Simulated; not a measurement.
# Al2SSe monolayer in a perpendicular field, part 2 of 4

Aim: how the Al2SSe monolayer screens a field along its normal, and what the field does to its bands. A positive field points along +c.

Plane-wave DFT, PBE-D3(BJ), built-in PAW (the session's first sound run).

So far. Step 2 (Relaxation): The lattice constant a goes from 3.689 to 3.640 Å.

## Step 3: Single point, field 0, start network

A sawtooth potential applies the field, turning back in the middle of the vacuum. With the dipole correction the typed value is the field outside the slab. The induced dipole is small, so the SCF threshold is tight.

The cell differs from the one that the last finished run ended in (c 39.951 → 22.818 Å).

input.yaml

```yaml
crystal:
  lattice:
    - [3.6399343784, 0.0, 0.0]
    - [-1.8199671892, 3.1522756398, 0.0]
    - [0.0, 0.0, 22.8184726225]
  atoms:
    - { symbol: Se, position: [0.3333333333, 0.6666666667, 0.3944172841] }
    - { symbol: Al, position: [0.0, 0.0, 0.4477954013] }
    - { symbol: Al, position: [0.0, 0.0, 0.5604359182] }
    - { symbol: S, position: [0.3333333333, 0.6666666667, 0.6055827159] }
kpoints:
  mp_grid: { grid: [18, 18, 1] }
  band_path:
    path: [[0, 0, 0], [0.5, 0, 0], [0.33333333, 0.33333333, 0], [0, 0, 0]]
    npoints: 16
hamiltonian:
  xc: pbe
  dispersion: d3bj
scf:
  occupations: { method: fermi_dirac, width: 0.05 }
  convergence: { dr2_threshold: 1.0e-10 }
efield:
  axis: 3
  dipole_correction: true
  ramp_position: 0.97
  ramp_width: 0.06
  amplitude: 0
output:
  dos: { projected: true, e_range: [-6, 5] }
  bader: true
  write_potential: true
  write_density: true
  volumetric_format: npy
  elf: true
```

The run is started by

```sh
$ dft run input.yaml --threads 4 --pin off --max-ram 6144MiB --backend cpu --events-out ev --progress --plain --runs-dir out
```

Numbers of over 12 decimals in the logs are rounded to 6 here.

What it wrote:

```text
[...]
Crystal: 4 atoms, lattice volume = 261.821 Å³
Basis set: ecut = 420 eV, 5021 PW (Γ)
Bands: 18, of which v1, the nominal top of the filled ones, is band 14 counted from 1 (13 counted from 0)
Symmetry: 6 space group operations
[...]
k-points: 37 of 324 (time reversal used)
[...]
SCF iter   1: F=—  HF=-7450.146083 eV  |F-HF|=—  |Δ(HF+E_count)|=         —  Δρ=1.47e-3  dr2=1.82e-2  ethr=1.77e-3  p=0.007 e·Å  D=4.90e-3 V/Å  ΔV_dip=-0.11 eV  dr2_dipole=1.38e-3  V_vac-E_F(+/−)=5.05/5.17 eV  ⟨swp⟩=9.2  Hψ=4608  notcnv=0
efield: sawtooth ramp at fractional position 0.9700 (set: `efield.ramp_position`, or a place that a band, a saddle search or an elastic batch's reference lends), width 0.0600; the density the first Hamiltonian is built on has a dipole p = 0.007 e·Å; the dipole correction subtracts the counter field D = 4.90e-3 V/Å, which shifts the + side's vacuum level by -0.11 eV against the − side's; the planar-averaged density in the ramp window peaks in size at 7.8e-6 e/Å³
[...]
SCF iter   2: F=—  HF=-7450.150111 eV  |F-HF|=—  |Δ(HF+E_count)|=   4.03e-3  Δρ=1.31e-3  dr2=3.90e-2  ethr=6.49e-5  p=-0.024 e·Å  D=-1.69e-2 V/Å  ΔV_dip=0.39 eV  dr2_dipole=8.78e-3  V_vac-E_F(+/−)=5.10/4.71 eV  ⟨swp⟩=3.2  Hψ=1447  notcnv=0
[...]
SCF iter  10: F=-7450.143498 eV  HF=-7450.143498 eV  |F-HF|=7.28e-12  |Δ(HF+E_count)|=   1.71e-9  Δρ=6.25e-8  dr2=1.80e-11  ethr=1.00e-12  p=-0.004 e·Å  D=-3.06e-3 V/Å  ΔV_dip=0.07 eV  dr2_dipole=3.46e-13  V_vac-E_F(+/−)=4.99/4.92 eV  ⟨swp⟩=5.0  Hψ=2076  notcnv=0
SCF 1 converged in 10 iterations: F = -7450.143498 eV  dr2 = 1.80e-11
[...]
NSCF: frozen V_eff on 49 k-points
efield: sawtooth ramp at fractional position 0.9700 (kept from the solve that this one continues, or follows in the run), width 0.0600; the density the first Hamiltonian is built on has a dipole p = -0.004 e·Å; the dipole correction subtracts the counter field D = -3.06e-3 V/Å, which shifts the + side's vacuum level by +0.07 eV against the − side's; the planar-averaged density in the ramp window peaks in size at 6.4e-6 e/Å³
WARN: The output density's exchange-correlation potential varies sharply where the density is thin. Do not read a vacuum level from v_tot or v_xc, or from such a field of the output density. On a cell that repeats whose density bears no net charge and no dipole along the vacuum's axis use v_es (v_loc + v_h of the components); under efield.dipole_correction with no amplitude use v_es + v_field, which holds any externa [...]
SCF converged after 10 iterations
Free energy (F): -7450.143498 eV
[...]
Internal energy: -7450.143498 eV  (E = F + TS)
E sigma→0 (E₀):  -7450.143498 eV
Fermi energy:    -1.161161 eV
Dipole field:    D = -0.003064 V/Å  (p = -0.004433 e·Å, saw-weighted, corrected)
Work function:   Φ+ = 4.9940 eV   Φ− = 4.9241 eV
Levels:          The Fermi level and band energies are counted from a zero that moves with the ramp; work functions are not
[...]
--- Band table (eV; the first three rows and the last of 37) ---
  k-point 0: bands = [... 10 lower, -3.7025, -2.4541, -2.4541, -2.4505, 0.9772, 1.9281, 3.1741, 3.1741]
  k-point 1: bands = [... 10 lower, -3.7402, -2.7388, -2.5053, -2.3855, 1.1590, 2.1336, 2.9868, 3.2426]
  k-point 2: bands = [... 10 lower, -3.8448, -3.3398, -2.6455, -2.3232, 1.5548, 2.3204, 2.8713, 3.4018]
  k-point 36: bands = [... 10 lower, -5.8806, -4.4548, -3.7392, -3.0364, -0.1317, 2.1423, 2.3629, 3.1708]
--- Bader charges: 4 sites ---
  site symbol  charge [e]  shift [e] shared [e]
     0     Se     -1.4373     0.0003    -1.4373
     1     Al      1.7298     0.0109     1.5535
     2     Al      1.5110     0.0026     1.4096
     3      S     -1.5227     0.0000    -1.5257
  maxima off the nuclei: 1, with 0.2807 electrons
  on the straight line to a nucleus their density falls by 4.9e-4 of itself; PAW files or a low cutoff
  can make one that falls by little (a run on other files and one at a higher cutoff tell): if they did, read the shared
  charge, to which what the maxima have on the atom's side is counted
  estimated error of the sums over rays = 4.8e-4 e
```

Run time: 20 s. Hardware: 4 threads of Intel Xeon Platinum 8375C at 2.90GHz (Ice Lake), shared host; peak memory 0.67 GiB.

This step gave:

| Item | Value |
| --- | --- |
| gap on the k-mesh | 2.064 eV |
| dipole along the normal | -0.004433 e·Å |
| gap along the path | 2.062 eV |
| smallest direct gap along the path | 2.701 eV |
| step between the vacuum levels | 0.06991 eV |
| ionisation energy, upper face | 6.070 eV |
| electron affinity, upper face | 4.008 eV |
| ionisation energy, lower face | 6.000 eV |
| gap, the smaller of path and mesh | 2.062 eV |

Running mean over a fixed 2.7 Å (it still follows the layers) of the planar mean; the ramp of the sawtooth is left out. Electron's electrostatic potential energy less the Fermi level against z:

```csv
z (Å),electron's electrostatic potential energy less the Fermi level (eV)
3.0,4.92
3.5,4.92
4.0,4.92
4.5,4.92
5.0,4.92
5.5,4.91
6.0,4.88
6.5,4.74
7.0,4.09
7.5,2.68
8.0,0.911
8.5,-1.18
9.0,-2.86
9.5,-3.98
10.0,-3.68
10.5,-2.64
11.0,-1.78
11.5,-1.51
12.0,-2.05
12.5,-3.35
13.0,-4.62
13.5,-4.49
14.0,-3.13
14.5,-1.27
15.0,1.20
15.5,3.38
16.0,4.61
16.5,4.91
17.0,4.98
17.5,4.99
18.0,4.99
18.5,4.99
19.0,4.99
19.5,4.99
```

The density of states has structure finer than the step of the table below, so its rows give means over 0.25 eV, whole bins alone (the curve runs from -6 to 2.96 eV). Peaks (eV: height): -4.260: 6.38, -3.960: 3.76, -3.380: 6.95, -3.220: 4.98, -2.720: 5.59, -1.840: 5.32, -1.090: 12.4.

The density of states by energy, zero at the Fermi level of the run, which the smearing sets inside the gap; means over each step:

```
energy (eV)  density of states (states/eV a cell)
      -5.75                                 0.993
      -5.50                                 0.695
      -5.25                                 0.801
      -5.00                                 0.896
      -4.75                                 0.964
      -4.50                                  1.35
      -4.25                                  4.69
      -4.00                                  3.00
      -3.75                                  2.59
      -3.50                                  4.02
      -3.25                                  4.36
      -3.00                                  3.39
      -2.75                                  4.32
      -2.50                                  1.88
      -2.25                                 0.912
      -2.00                                  1.10
      -1.75                                  2.84
      -1.50                                  1.90
      -1.25                                  2.50
      -1.00                                  1.68
      -0.75                                     0
      -0.50                                     0
      -0.25                                     0
       0.00                                     0
       0.25                                     0
       0.50                                     0
       0.75                                     0
       1.00                                 0.649
       1.25                                  2.16
       1.50                                  1.28
       1.75                                 0.856
       2.00                                 0.664
       2.25                                 0.668
       2.50                                  1.28
       2.75                                  1.53
```

Projected DOS per atom over height of the atomic layer and energy from the Fermi level. Layers: Se Al Al S from below.

Ten even steps from '0' (0.00 states/eV) to '9' (2.04 states/eV), each cell a mean:
```
0121
0110
0010
0110
1121
0000
0000
0000
0000
0000
4223
4331
3000
7102
7107
6119
2127
5337
1012
0012
1001
3100
```
Columns: height of the atomic layer (Å) from 9 to 13.8 (not evenly spaced); rows upwards: energy from the Fermi level (eV) from -5.96 to 2.95.

Electronic bands along the path, in eV, zero at the Fermi level of the run, which the smearing sets inside the gap:

| point | band 11 | band 12 | band 13 | band 14 | band 15 | band 16 | band 17 | band 18 |
| --- | --- | --- | --- | --- | --- | --- | --- | --- |
| Γ | -2.54 | -1.29 | -1.29 | -1.29 | 2.14 | 3.09 | 4.34 | 4.34 |
| halfway | -3.42 | -3.09 | -2.01 | -1.10 | 2.09 | 3.06 | 4.23 | 4.36 |
| M | -3.52 | -2.84 | -2.54 | -1.96 | 0.99 | 2.35 | 2.95 | 3.39 |
| halfway | -3.83 | -3.45 | -2.70 | -1.88 | 1.30 | 3.12 | 3.58 | 3.79 |
| K | -4.72 | -3.29 | -2.58 | -1.88 | 1.03 | 3.30 | 3.52 | 4.33 |
| halfway | -3.61 | -3.30 | -2.69 | -1.11 | 2.45 | 3.65 | 3.86 | 4.47 |
| Γ | -2.54 | -1.29 | -1.29 | -1.29 | 2.14 | 3.09 | 4.34 | 4.34 |

ELF in the ca plane at fractional y = 0.667, with atoms of Se and S within 0.2 Å of it. It is the smooth field of the valence electrons, not physical close to the nuclei.

Values, 6 rows by 16 columns, each cell a mean:
```
0.00 0.00 0.05 0.21 0.38 0.39 0.66 0.32 0.32 0.12 0.02 0.00 0.00 0.00 0.00 0.00
0.00 0.01 0.14 0.38 0.53 0.40 0.57 0.38 0.49 0.28 0.06 0.00 0.00 0.00 0.00 0.00
0.01 0.13 0.61 0.77 0.75 0.38 0.17 0.50 0.81 0.79 0.39 0.04 0.00 0.00 0.00 0.00
0.01 0.26 0.79 0.60 0.55 0.34 0.05 0.54 0.41 0.85 0.61 0.09 0.00 0.00 0.00 0.00
0.01 0.24 0.77 0.68 0.63 0.35 0.07 0.54 0.58 0.86 0.57 0.08 0.00 0.00 0.00 0.00
0.00 0.08 0.48 0.73 0.75 0.40 0.29 0.48 0.80 0.69 0.27 0.02 0.00 0.00 0.00 0.00
```
Columns run along c (16.0 Å, from fractional 0.23 to 0.93 of the cell), rows up along a (3.6 Å). Atoms in or near the plane, at fractional coordinates: Se at (0.39, 0.33), S at (0.61, 0.33).

Valence density in the ca plane at fractional y = 0.667, with atoms of Se and S within 0.2 Å of it. It is the smooth field of the valence electrons, not physical close to the nuclei.

Ten steps, logarithmic in the rise over the least value, from '0' (0 e/Å³) to '9' (29 e/Å³), each cell a mean:
```
00000000000110000000001000000000000000000000
00000000000000000000000000000000000000000000
00000000001111000000001100000000000000000000
00000000112211000000011211000000000000000000
00000000134421100000112332100000000000000000
00000001268742100000123223200000000000000000
00000001379952100000123223210000000000000000
00000001257732100000123333200000000000000000
00000000123321100000112322100000000000000000
00000000011111000000011111000000000000000000
```
Columns run along c (16.0 Å, from fractional 0.23 to 0.93 of the cell), rows up along a (3.6 Å). Atoms in or near the plane, at fractional coordinates: Se at (0.39, 0.33), S at (0.61, 0.33).

Electrostatic potential energy in the ca plane at fractional y = 0.667, with atoms of Se and S within 0.2 Å of it. With pseudopotentials it is smooth inside the atoms' cores, unlike the true potential.

Ten even steps from '0' (-27 eV) to '9' (4 eV), each cell a mean:
```
99999999999999999999887667888766788999999999
99999999999999999999987667888766688999999999
99999999999999999999887777888876788999999999
99999999999999999987667788899887766899999999
99999999999999999963223788999987411379999999
99999999999999999833541589999986000048999999
99999999999999999834652489999985000038999999
99999999999999999842441589999986100058999999
99999999999999999973224788999987522489999999
99999999999999999998777778899877777899999999
```
Columns run along c (16.0 Å, from fractional 0.07 to 0.77 of the cell; values clipped at the 3rd and 97th percentile), rows up along a (3.6 Å). Atoms in or near the plane, at fractional coordinates: Se at (0.39, 0.33), S at (0.61, 0.33).

The gap is 2.06 eV, with the valence edge 6.07 eV and the conduction edge 4.01 eV under the upper vacuum level.

## Step 4: Atoms held, field 0.03 V/Å

input.yaml, as its differences from that of step 3:

```diff
@@ -26,6 +26,4 @@
   ramp_width: 0.06
-  amplitude: 0
+  amplitude: 0.03
 output:
-  dos: { projected: true, e_range: [-6, 5] }
-  bader: true
   write_potential: true
@@ -33,2 +31 @@
   volumetric_format: npy
-  elf: true
```

What it wrote:

```text
[...]
Crystal: 4 atoms, lattice volume = 261.821 Å³
Basis set: ecut = 420 eV, 5021 PW (Γ)
Bands: 18, of which v1, the nominal top of the filled ones, is band 14 counted from 1 (13 counted from 0)
Symmetry: 6 space group operations
[...]
k-points: 37 of 324 (time reversal used)
[...]
--- Band table (eV; the first three rows and the last of 37) ---
  k-point 0: bands = [... 10 lower, -3.6960, -2.4630, -2.4630, -2.4519, 0.9795, 1.9212, 3.1759, 3.1759]
  k-point 1: bands = [... 10 lower, -3.7337, -2.7475, -2.5142, -2.3872, 1.1615, 2.1262, 2.9869, 3.2443]
  k-point 2: bands = [... 10 lower, -3.8383, -3.3491, -2.6544, -2.3247, 1.5573, 2.3152, 2.8682, 3.3680]
  k-point 36: bands = [... 10 lower, -5.8889, -4.4516, -3.7447, -3.0380, -0.1334, 2.1403, 2.3608, 3.1691]
[key lines of the parts left out:]
SCF converged after 14 iterations
Free energy (F): -7450.143551 eV
Fermi energy:    -1.162366 eV
Dipole field:    D = 0.005512 V/Å  (p = 0.007975 e·Å, saw-weighted, corrected)
```

Elapsed: 7 s, on 4 threads; peak memory 0.61 GiB; 26 s of CPU time.

The dipole is 0.00797 e·Å, 0.0124 e·Å from its value without field, and the gap 2.063 eV.

## Step 5: Atoms held, field -0.03 V/Å

input.yaml, as its differences from that of step 4:

```diff
@@ -26,3 +26,3 @@
   ramp_width: 0.06
-  amplitude: 0.03
+  amplitude: -0.03
 output:
```

What it wrote:

```text
[...]
Crystal: 4 atoms, lattice volume = 261.821 Å³
Basis set: ecut = 420 eV, 5021 PW (Γ)
Bands: 18, of which v1, the nominal top of the filled ones, is band 14 counted from 1 (13 counted from 0)
Symmetry: 6 space group operations
[...]
k-points: 37 of 324 (time reversal used)
[...]
--- Band table (eV; the first three rows and the last of 37) ---
  k-point 0: bands = [... 10 lower, -3.7091, -2.4492, -2.4452, -2.4452, 0.9746, 1.9348, 3.1721, 3.1721]
  k-point 1: bands = [... 10 lower, -3.7468, -2.7301, -2.4964, -2.3838, 1.1563, 2.1407, 2.9849, 3.2408]
  k-point 2: bands = [... 10 lower, -3.8514, -3.3306, -2.6366, -2.3218, 1.5519, 2.3252, 2.8733, 3.4136]
  k-point 36: bands = [... 10 lower, -5.8724, -4.4582, -3.7337, -3.0349, -0.1301, 2.1443, 2.3648, 3.1725]
[key lines of the parts left out:]
SCF converged after 12 iterations
Free energy (F): -7450.143817 eV
Fermi energy:    -1.160043 eV
Dipole field:    D = -0.011641 V/Å  (p = -0.016843 e·Å, saw-weighted, corrected)
```

It took 6.3 s on 4 threads; peak memory 0.65 GiB; 24 s of CPU time.

The dipole is -0.0168 e·Å, -0.0124 e·Å from its value without field, and the gap 2.061 eV.

## Step 6: Single point, field 0.15 V/Å

input.yaml, as its differences from that of step 5:

```diff
@@ -24,5 +24,5 @@
   dipole_correction: true
-  ramp_position: 0.97
-  ramp_width: 0.06
-  amplitude: -0.03
+  ramp_position: 0.9452
+  ramp_width: 0.103
+  amplitude: 0.15
 output:
```

What it wrote:

```text
[...]
Crystal: 4 atoms, lattice volume = 261.821 Å³
Basis set: ecut = 420 eV, 5021 PW (Γ)
Bands: 18, of which v1, the nominal top of the filled ones, is band 14 counted from 1 (13 counted from 0)
Symmetry: 6 space group operations
[...]
k-points: 37 of 324 (time reversal used)
[...]
--- Band table (eV; the first three rows and the last of 37) ---
  k-point 0: bands = [... 10 lower, -3.6624, -2.4914, -2.4914, -2.4501, 0.9942, 1.9006, 2.9201, 3.1901]
  k-point 1: bands = [... 10 lower, -3.7001, -2.7751, -2.5426, -2.3866, 1.1764, 2.1027, 2.9306, 3.0611]
  k-point 2: bands = [... 10 lower, -3.8048, -3.3788, -2.6827, -2.3230, 1.5720, 2.2986, 2.8463, 3.1548]
  k-point 36: bands = [... 10 lower, -5.9139, -4.4332, -3.7575, -3.0369, -0.1331, 2.1394, 2.3594, 3.1692]
[key lines of the parts left out:]
SCF converged after 14 iterations
Free energy (F): -7450.147488 eV
Fermi energy:    -1.159818 eV
Dipole field:    D = 0.039834 V/Å  (p = 0.057637 e·Å, saw-weighted, corrected)
```

Run time: 6.7 s. Hardware: 4 threads; peak memory 0.63 GiB; 26 s of CPU time.

The dipole is 0.0576 e·Å, 0.0621 e·Å from its value without field, and the gap 2.067 eV.

## Step 7: Atoms held, field 0.25 V/Å

input.yaml, as its differences from that of step 6:

```diff
@@ -26,3 +26,3 @@
   ramp_width: 0.103
-  amplitude: 0.15
+  amplitude: 0.25
 output:
```

What it wrote:

```text
[...]
Crystal: 4 atoms, lattice volume = 261.821 Å³
Basis set: ecut = 420 eV, 5021 PW (Γ)
Bands: 18, of which v1, the nominal top of the filled ones, is band 14 counted from 1 (13 counted from 0)
Symmetry: 6 space group operations
[...]
k-points: 37 of 324 (time reversal used)
[...]
--- Band table (eV; the first three rows and the last of 37) ---
  k-point 0: bands = [... 10 lower, -3.6370, -2.5175, -2.5175, -2.4510, 1.0007, 1.8790, 2.6067, 3.1987]
  k-point 1: bands = [... 10 lower, -3.6747, -2.8007, -2.5687, -2.3885, 1.1827, 2.0758, 2.6594, 3.0297]
  k-point 2: bands = [... 10 lower, -3.7794, -3.4061, -2.7088, -2.3240, 1.5766, 2.2743, 2.7381, 2.9704]
  k-point 36: bands = [... 10 lower, -5.9368, -4.4227, -3.7683, -3.0386, -0.1355, 2.1359, 2.3552, 3.1664]
[key lines of the parts left out:]
SCF converged after 15 iterations
Free energy (F): -7450.155321 eV
Fermi energy:    -1.160375 eV
Dipole field:    D = 0.068451 V/Å  (p = 0.099042 e·Å, saw-weighted, corrected)
```

It took 6.8 s on 4 threads; peak memory 0.64 GiB; 26 s of CPU time.

The dipole is 0.0990 e·Å, 0.103 e·Å from its value without field, and the gap 2.070 eV.

## Step 8: Single point, field -0.25 V/Å

input.yaml, as its differences from that of step 7:

```diff
@@ -26,4 +26,6 @@
   ramp_width: 0.103
-  amplitude: 0.25
+  amplitude: -0.25
 output:
+  dos: { projected: true, e_range: [-6, 5] }
+  bader: true
   write_potential: true
@@ -31 +33,2 @@
   volumetric_format: npy
+  elf: true
```

What it wrote:

```text
[...]
Crystal: 4 atoms, lattice volume = 261.821 Å³
Basis set: ecut = 420 eV, 5021 PW (Γ)
Bands: 18, of which v1, the nominal top of the filled ones, is band 14 counted from 1 (13 counted from 0)
Symmetry: 6 space group operations
[...]
k-points: 37 of 324 (time reversal used)
[...]
--- Bader charges: 4 sites ---
  site symbol  charge [e]  shift [e] shared [e]
     0     Se     -1.4272     0.0003    -1.4272
     1     Al      1.7571     0.0064     1.6181
     2     Al      1.4667     0.0098     1.3436
     3      S     -1.5318     0.0000    -1.5345
  maxima off the nuclei: 1, with 0.2648 electrons
[...]
charge, to which what the maxima have on the atom's side is counted
  estimated error of the sums over rays = 5.2e-4 e
[key lines of the parts left out:]
SCF converged after 12 iterations
Free energy (F): -7450.157531 eV
Fermi energy:    -1.167912 eV
Dipole field:    D = -0.074530 V/Å  (p = -0.107839 e·Å, saw-weighted, corrected)
```

Wall time 20 s (4 threads); peak memory 0.65 GiB.

The dipole is -0.108 e·Å, -0.103 e·Å from its value without field, and the gap 2.050 eV.

[end of part 2 of 4]

[Logs are printed without paths, hosts, clocks, repeated set-up lines and the standing remarks that a program may print on its own settings, such as how far it seeks lower states.]

[Hosts, paths, dates, database ids (printed as entryN), source tags and the programs' standing remarks are cut or masked in the printed files.]

[Maps of the electrostatic potential energy from the program leave out the sawtooth potential of an applied field or a dipole correction, so their vacuum need not be flat; planar profiles and work functions include it.]

[The density of states shown here was stored with 400 of the rows of the run's finer table, so its peaks can read low, often by over a quarter, or be missed, and its means over a window can be off by a tenth or more.]
